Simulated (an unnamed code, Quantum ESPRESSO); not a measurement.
# Tuning the work function of Rh(100), part 2 of 9

Wanted: work-function changes of Rh(100) along a row of adsorbates.

Quantum ESPRESSO 7.5; plane-wave DFT, PBEsol, GBRV ultrasoft pseudopotentials; geometry by the unnamed code with PAW datasets.

So far. Step 2 (Geometry from the unnamed code, clean face): The relaxation lowers the energy by 3 meV an atom. Held were the atoms numbered 1, 2 and 3; the forces quoted are those on the free ones.

## 3. SCF with pw.x, clean face

Open boundaries by another road: assume_isolated = 'esm' with bc1, the slab centred on z = 0.

Level of this step: plane-wave DFT, PBEsol, GBRV ultrasoft pseudopotentials (Quantum ESPRESSO 7.5).

Input file clean.esm.in:

```
&control
  prefix = 'clean.esm'
  outdir = './out'
  pseudo_dir = './pseudo'
  calculation = 'scf'
  tprnfor = .true.
/
&system
  ibrav = 0
  nat = 5
  ntyp = 1
  ecutwfc = 40
  ecutrho = 200
  occupations = 'smearing'
  smearing = 'mv'
  degauss = 0.02
  assume_isolated = 'esm'
  esm_bc = 'bc1'
/
&electrons
  conv_thr = 1e-07
  mixing_beta = 0.4
  electron_maxstep = 120
  mixing_mode = 'local-TF'
/
ATOMIC_SPECIES
  Rh  102.9055  rh_pbesol_v1.4.uspp.F.UPF
CELL_PARAMETERS angstrom
  2.68700576850000 0.00000000000000 0.00000000000000
  0.00000000000000 2.68700576850000 0.00000000000000
  0.00000000000000 0.00000000000000 23.60000000000000
ATOMIC_POSITIONS crystal
  Rh  0.000000000000 0.000000000000 -0.161046465831
  Rh  0.500000000000 0.500000000000 -0.080537991231
  Rh  0.000000000000 0.000000000000 -0.000029516631
  Rh  0.500000000000 0.500000000000 0.082715627312
  Rh  0.000000000000 0.000000000000 0.161046465831
K_POINTS automatic
  10 10 1 0 0 0
```

Started as:

```bash
$ OMP_NUM_THREADS=1 mpirun -n 4 pw.x -nk 4 -in clean.esm.in > clean.esm.out
```

The program printed:

```text
Program PWSCF v.7.5 starts
[citation notice left out]

     Parallel version (MPI & OpenMP), running on       4 processor cores
     Number of MPI processes:                 4
     Threads/MPI process:                     1

     MPI processes distributed on     1 nodes
[...]
Current dimensions of program PWSCF are:
     Max number of different atomic species (ntypx) = 10
     Max number of k-points (npk) =  40000
     Max angular momentum in pseudopotentials (lmaxx) =  4
     Message from routine setup:
     using ibrav=0 with symmetry is DISCOURAGED, use correct ibrav instead

     K-points division:     npool     =       4
     Subspace diagonalization in iterative solution of the eigenvalue problem:
     a serial algorithm will be used

     G-vector sticks info
     --------------------
     sticks:   dense  smooth     PW     G-vecs:    dense   smooth      PW
     Sum         421     333    101                55013    39335    7187

     Using Slab Decomposition

     bravais-lattice index     =            0
     lattice parameter (alat)  =       5.0777  a.u.
     unit-cell volume          =    1149.8622 (a.u.)^3
     number of atoms/cell      =            5
     number of atomic types    =            1
     number of electrons       =        75.00
     number of Kohn-Sham states=           46
     kinetic-energy cutoff     =      40.0000  Ry
     charge density cutoff     =     200.0000  Ry
     scf convergence threshold =      1.0E-07
     mixing beta               =       0.4000
     number of iterations used =            8  local-TF  mixing
     Exchange-correlation= SLA  PW   PSX  PSC
                           (   1   4  10   8   0   0   0)

     Effective Screening Medium Method
     =================================
     Boundary Conditions: Vacuum-Slab-Vacuum
     total charge in unit cell        =   0.0000
     grid points for fit at edges     =        4

     celldm(1)=   5.077705  celldm(2)=   0.000000  celldm(3)=   0.000000
     celldm(4)=   0.000000  celldm(5)=   0.000000  celldm(6)=   0.000000

     crystal axes: (cart. coord. in units of alat)
               a(1) = (   1.000000   0.000000   0.000000 )
               a(2) = (   0.000000   1.000000   0.000000 )
               a(3) = (   0.000000   0.000000   8.783011 )

     reciprocal axes: (cart. coord. in units 2 pi/alat)
               b(1) = (  1.000000  0.000000  0.000000 )
               b(2) = (  0.000000  1.000000  0.000000 )
               b(3) = (  0.000000  0.000000  0.113856 )

     PseudoPot. # 1 for Rh read from file:
     ./pseudo/rh_pbesol_v1.4.uspp.F.UPF
     Pseudo is Ultrasoft + core correction, Zval = 15.0
     Generated by new atomic code, or converted to UPF format
     Using radial grid of  969 points,  7 beta functions with:
                l(1) =   0
                l(2) =   0
                l(3) =   1
                l(4) =   1
                l(5) =   2
                l(6) =   2
                l(7) =   2
     Q(r) pseudized with  8 coefficients,  rinner =    1.200   1.200   1.200
                                                       1.200   1.200

     atomic species   valence    mass     pseudopotential
     Rh               15.00   102.90550     Rh( 1.00)

      8 Sym. Ops. (no inversion) found

   Cartesian axes

     site n.     atom                  positions (alat units)
         1        Rh     tau(   1) = (   0.0000000   0.0000000  -1.4144728  )
         2        Rh     tau(   2) = (   0.5000000   0.5000000  -0.7073660  )
         3        Rh     tau(   3) = (   0.0000000   0.0000000  -0.0002592  )
         4        Rh     tau(   4) = (   0.5000000   0.5000000   0.7264922  )
         5        Rh     tau(   5) = (   0.0000000   0.0000000   1.4144728  )

     number of k points=    21  Marzari-Vanderbilt smearing, width (Ry)=  0.0200
                       cart. coord. in units 2pi/alat
        k(    1) = (   0.0000000   0.0000000   0.0000000), wk =   0.0200000
        k(    2) = (   0.0000000   0.1000000   0.0000000), wk =   0.0800000
        k(    3) = (   0.0000000   0.2000000   0.0000000), wk =   0.0800000
        k(    4) = (   0.0000000   0.3000000   0.0000000), wk =   0.0800000
        k(    5) = (   0.0000000   0.4000000   0.0000000), wk =   0.0800000
        k(    6) = (   0.0000000  -0.5000000   0.0000000), wk =   0.0400000
        k(    7) = (   0.1000000   0.1000000   0.0000000), wk =   0.0800000
        k(    8) = (   0.1000000   0.2000000   0.0000000), wk =   0.1600000
        k(    9) = (   0.1000000   0.3000000   0.0000000), wk =   0.1600000
        k(   10) = (   0.1000000   0.4000000   0.0000000), wk =   0.1600000
[...]
k(   21) = (  -0.5000000  -0.5000000   0.0000000), wk =   0.0200000

     Dense  grid:    55013 G-vectors     FFT dimensions: (  24,  24, 216)

     Smooth grid:    39335 G-vectors     FFT dimensions: (  24,  24, 180)

     Initial potential from superposition of free atoms

     starting charge      72.4996, renormalised to      75.0000

     negative rho (up, down):  2.764E-01 0.000E+00
     Starting wfcs are   60 randomized atomic wfcs

     Self-consistent Calculation

     iteration #  1     ecut=    40.00 Ry     beta= 0.40
     Davidson diagonalization with overlap
     ethr =  1.00E-02,  avg # of iterations =  2.0

     negative rho (up, down):  2.861E-01 0.000E+00

     total energy              =    -855.59971549 Ry
     estimated scf accuracy    <       2.97229108 Ry

     iteration #  2     ecut=    40.00 Ry     beta= 0.40
[...]
negative rho (up, down):  2.972E-01 0.000E+00

[...]
total energy              =    -855.49563100 Ry
     estimated scf accuracy    <       0.95709586 Ry

     iteration #  3     ecut=    40.00 Ry     beta= 0.40
[...]
negative rho (up, down):  3.075E-01 0.000E+00

[...]
total energy              =    -855.39490557 Ry
     estimated scf accuracy    <       0.38554078 Ry

     iteration #  4     ecut=    40.00 Ry     beta= 0.40
[...]
negative rho (up, down):  3.052E-01 0.000E+00

[...]
total energy              =    -855.56213008 Ry
     estimated scf accuracy    <       0.07683130 Ry

     iteration #  5     ecut=    40.00 Ry     beta= 0.40
[...]
c_bands:  1 eigenvalues not converged
[...]
negative rho (up, down):  2.980E-01 0.000E+00

[...]
total energy              =    -855.60119546 Ry
     estimated scf accuracy    <       0.00214846 Ry

     iteration # 10     ecut=    40.00 Ry     beta= 0.40
[...]
c_bands:  1 eigenvalues not converged
[...]
negative rho (up, down):  2.912E-01 0.000E+00

[...]
total energy              =    -855.60286234 Ry
     estimated scf accuracy    <       0.00053187 Ry

     iteration # 11     ecut=    40.00 Ry     beta= 0.40
[...]
c_bands:  1 eigenvalues not converged
     c_bands:  1 eigenvalues not converged
[...]
negative rho (up, down):  2.890E-01 0.000E+00

[...]
total energy              =    -855.60467866 Ry
     estimated scf accuracy    <       0.00584724 Ry

     iteration # 12     ecut=    40.00 Ry     beta= 0.40
[...]
negative rho (up, down):  2.863E-01 0.000E+00

[...]
total energy              =    -855.60343894 Ry
     estimated scf accuracy    <       0.00461770 Ry

     iteration # 13     ecut=    40.00 Ry     beta= 0.40
[...]
negative rho (up, down):  2.847E-01 0.000E+00

[...]
total energy              =    -855.60509828 Ry
     estimated scf accuracy    <       0.00014434 Ry

     iteration # 14     ecut=    40.00 Ry     beta= 0.40
[...]
c_bands:  1 eigenvalues not converged
     c_bands:  1 eigenvalues not converged
[...]
negative rho (up, down):  2.845E-01 0.000E+00

[...]
total energy              =    -855.60555420 Ry
     estimated scf accuracy    <       0.00003579 Ry

     iteration # 15     ecut=    40.00 Ry     beta= 0.40
[...]
c_bands:  1 eigenvalues not converged
     c_bands:  1 eigenvalues not converged
[...]
negative rho (up, down):  2.845E-01 0.000E+00

[...]
total energy              =    -855.60575598 Ry
     estimated scf accuracy    <       0.00004632 Ry

     iteration # 16     ecut=    40.00 Ry     beta= 0.40
[...]
c_bands:  1 eigenvalues not converged
[...]
negative rho (up, down):  2.846E-01 0.000E+00

[...]
total energy              =    -855.60581633 Ry
     estimated scf accuracy    <       0.00001146 Ry

     iteration # 17     ecut=    40.00 Ry     beta= 0.40
[...]
c_bands:  1 eigenvalues not converged
[...]
negative rho (up, down):  2.848E-01 0.000E+00

[...]
total energy              =    -855.60577596 Ry
     estimated scf accuracy    <       0.00000605 Ry

     iteration # 18     ecut=    40.00 Ry     beta= 0.40
[...]
c_bands:  1 eigenvalues not converged
[...]
negative rho (up, down):  2.847E-01 0.000E+00

[...]
total energy              =    -855.60569993 Ry
     estimated scf accuracy    <       0.00000642 Ry

     iteration # 19     ecut=    40.00 Ry     beta= 0.40
[...]
negative rho (up, down):  2.847E-01 0.000E+00

[...]
End of self-consistent calculation

          k = 0.0000 0.0000 0.0000 (  4913 PWs)   bands (ev):

   -52.1831 -51.9900 -51.7970 -51.7970 -51.7336 -51.7336 -51.7259 -51.6131
   -51.6131 -51.1855 -51.1743 -51.1743 -51.1363 -51.1148 -51.1148 -12.7904
   -11.6422 -11.2803 -10.9540 -10.5489 -10.4216 -10.3631  -9.5735  -8.7797
    -8.4154  -8.0201  -8.0201  -7.3074  -7.3074  -7.0350  -6.7309  -6.3556
    -6.1914  -6.1914  -6.0337  -5.7844  -5.7133  -5.1705  -5.0696  -5.0696
    -4.7003  -4.5933  -4.4271  -4.4271  -3.8964  -2.6535

          k = 0.0000 0.1000 0.0000 (  4881 PWs)   bands (ev):

   -52.1713 -52.0006 -51.8244 -51.8081 -51.7893 -51.7294 -51.6951 -51.6516
   -51.6134 -51.2107 -51.1806 -51.1722 -51.1519 -51.1319 -51.1123 -12.5380
   -11.4312 -11.1072 -10.7684 -10.4129 -10.2144 -10.1905  -9.4324  -8.7139
    -8.2872  -8.0797  -7.9603  -7.7482  -7.3527  -7.0412  -6.6381  -6.5278
    -6.4793  -6.3323  -6.1348  -5.6599  -5.6330  -5.5548  -5.4442  -4.8969
    -4.8554  -4.8143  -4.6879  -4.3807  -3.0672  -1.6510

          k = 0.0000 0.2000 0.0000 (  4870 PWs)   bands (ev):

   -52.1456 -52.0446 -51.9168 -51.8936 -51.7679 -51.7341 -51.7184 -51.6976
   -51.6159 -51.2999 -51.2434 -51.1735 -51.1669 -51.1252 -51.1060 -11.8772
   -11.0342 -10.7780 -10.2115 -10.1560 -10.0652  -9.5071  -8.7025  -8.5591
    -8.1083  -8.0385  -7.9735  -7.8207  -7.6630  -7.5113  -6.9498  -6.9477
    -6.6791  -6.5073  -6.1495  -6.1171  -5.9574  -5.7328  -5.5619  -5.1947
    -4.9765  -4.5591  -4.4731  -3.8813  -1.8354  -0.1753

          k = 0.0000 0.3000 0.0000 (  4886 PWs)   bands (ev):

   -52.1528 -52.1220 -52.0015 -51.9867 -51.7924 -51.7378 -51.7259 -51.7046
   -51.6226 -51.4018 -51.3504 -51.1682 -51.1603 -51.1188 -51.0981 -11.1609
   -10.9076 -10.5237 -10.0763  -9.9576  -9.3456  -8.8703  -8.4395  -8.2506
    -7.9354  -7.8555  -7.7992  -7.7604  -7.6130  -7.5093  -7.2597  -7.0502
    -7.0180  -6.9558  -6.2656  -6.0391  -5.7147  -5.4622  -5.3613  -4.9623
    -4.8675  -4.7303  -4.5591  -2.9009  -0.6818   1.1021

          k = 0.0000 0.4000 0.0000 (  4916 PWs)   bands (ev):

   -52.2167 -52.1910 -52.1032 -51.9798 -51.8195 -51.7606 -51.7076 -51.6924
   -51.6350 -51.4752 -51.4302 -51.1657 -51.1550 -51.1148 -51.0918 -11.0046
   -10.9784 -10.3490 -10.0680  -9.5362  -8.8235  -8.7101  -8.5507  -8.3218
    -8.0063  -7.9812  -7.9733  -7.8539  -7.4604  -7.4065  -7.3188  -7.1154
    -6.5815  -6.1062  -6.0610  -5.5731  -5.2251  -5.1359  -4.7320  -4.6911
    -4.6188  -4.4691  -4.0448  -2.2135  -0.4998   0.9596

          k = 0.0000-0.5000 0.0000 (  4938 PWs)   bands (ev):

   -52.2484 -52.2165 -52.1459 -51.9687 -51.8279 -51.7764 -51.6947 -51.6837
   -51.6451 -51.5013 -51.4583 -51.1650 -51.1530 -51.1135 -51.0894 -11.0509
   -11.0355 -10.2644 -10.1309  -9.1966  -8.7764  -8.6382  -8.5110  -8.3998
    -8.1943  -8.1087  -8.0670  -7.8457  -7.5458  -7.3530  -7.3174  -6.7426
    -6.7090  -5.9064  -5.7803  -5.3978  -5.0587  -4.8940  -4.8409  -4.6923
    -4.0153  -3.1177  -2.7667  -2.2942  -2.2840   0.5236

[...]
the Fermi energy is    -5.2338 ev

!    total energy              =    -855.60563733 Ry
     estimated scf accuracy    <       0.00000010 Ry
     smearing contrib. (-TS)   =       0.00223907 Ry
     internal energy E=F+TS    =    -855.60787640 Ry

     The total energy is F=E-TS. E is the sum of the following terms:
     one-electron contribution =   16148.81960057 Ry
     hartree contribution      =   -8079.20408164 Ry
     xc contribution           =    -148.59287116 Ry
     ewald contribution        =   -8776.63052416 Ry

     convergence has been achieved in  19 iterations

     negative rho (up, down):  2.847E-01 0.000E+00

     Forces acting on atoms (cartesian axes, Ry/au):

     atom    1 type  1   force =     0.00000000    0.00000000    0.03439198
     atom    2 type  1   force =     0.00000000    0.00000000   -0.02438875
     atom    3 type  1   force =     0.00000000    0.00000000    0.00895418
     atom    4 type  1   force =     0.00000000    0.00000000    0.00359691
     atom    5 type  1   force =     0.00000000    0.00000000   -0.02240435

     Total force =     0.048710     Total SCF correction =     0.001701

[...]
=------------------------------------------------------------------------------=
   JOB DONE.
=------------------------------------------------------------------------------=
[...]
```

Hardware: 4 MPI ranks of Arm Neoverse V1, shared host.

Read from the output:

| Item | Value |
| --- | --- |
| free energy | -11641.1077 eV |
| Fermi energy | -5.234 eV |
| vacuum line at the lower end of the cell, over the Fermi level | 5.217 eV |
| vacuum line at the upper end of the cell, over the Fermi level | 5.250 eV |

The potential energy, planar mean oscillates, so the rows of the table below give means over windows of 1.86 Å about each position, cut where the curve ends. Its maxima inside the range that stand out by 2 % of the span (Å: eV): -2.8: -2.85, -1.0: -3.21, 1.0: -2.47, 2.8: -3.68. Its minima: -3.8: -15.6, -1.9: -15.9, 0.0: -15.9, 2.0: -16.0, 3.8: -15.6.

Electrostatic potential energy of an electron; zero at the Fermi level. The potential energy, planar mean by z; means over each step:

| z (Å) | potential energy, planar mean (eV) |
| --- | --- |
| -10.87 | 5.22 |
| -9.01 | 5.22 |
| -7.15 | 5.20 |
| -5.29 | 2.57 |
| -3.43 | -9.46 |
| -1.57 | -9.92 |
| 0.29 | -9.73 |
| 2.15 | -10.0 |
| 4.01 | -8.70 |
| 5.87 | 4.70 |
| 7.73 | 5.25 |
| 9.59 | 5.25 |
| 11.45 | 5.25 |

The vacuum levels are read from the outermost 0.7 Å of the cell on either side.

The run needed 19 iterations to bring the estimated error under 1e-07 Ry; the largest force on any atom, held or free, is 0.88 eV/Å.

Inside the slab this potential holds the local part of the pseudopotentials, which can be repulsive at the nuclei; only its value in the vacuum has a meaning of its own.

(Part 2 of 9 ends here.)

[Logs are printed without paths, hosts, clocks, repeated set-up lines and the standing remarks that a program may print on its own settings, such as how far it seeks lower states.]

[Hosts, paths, dates, database ids (printed as entryN), source tags and the programs' standing remarks are cut or masked in the printed files.]

[Maps of the electrostatic potential energy from the unnamed code leave out the sawtooth potential of an applied field or a dipole correction, so their vacuum need not be flat; planar profiles and work functions include it.]
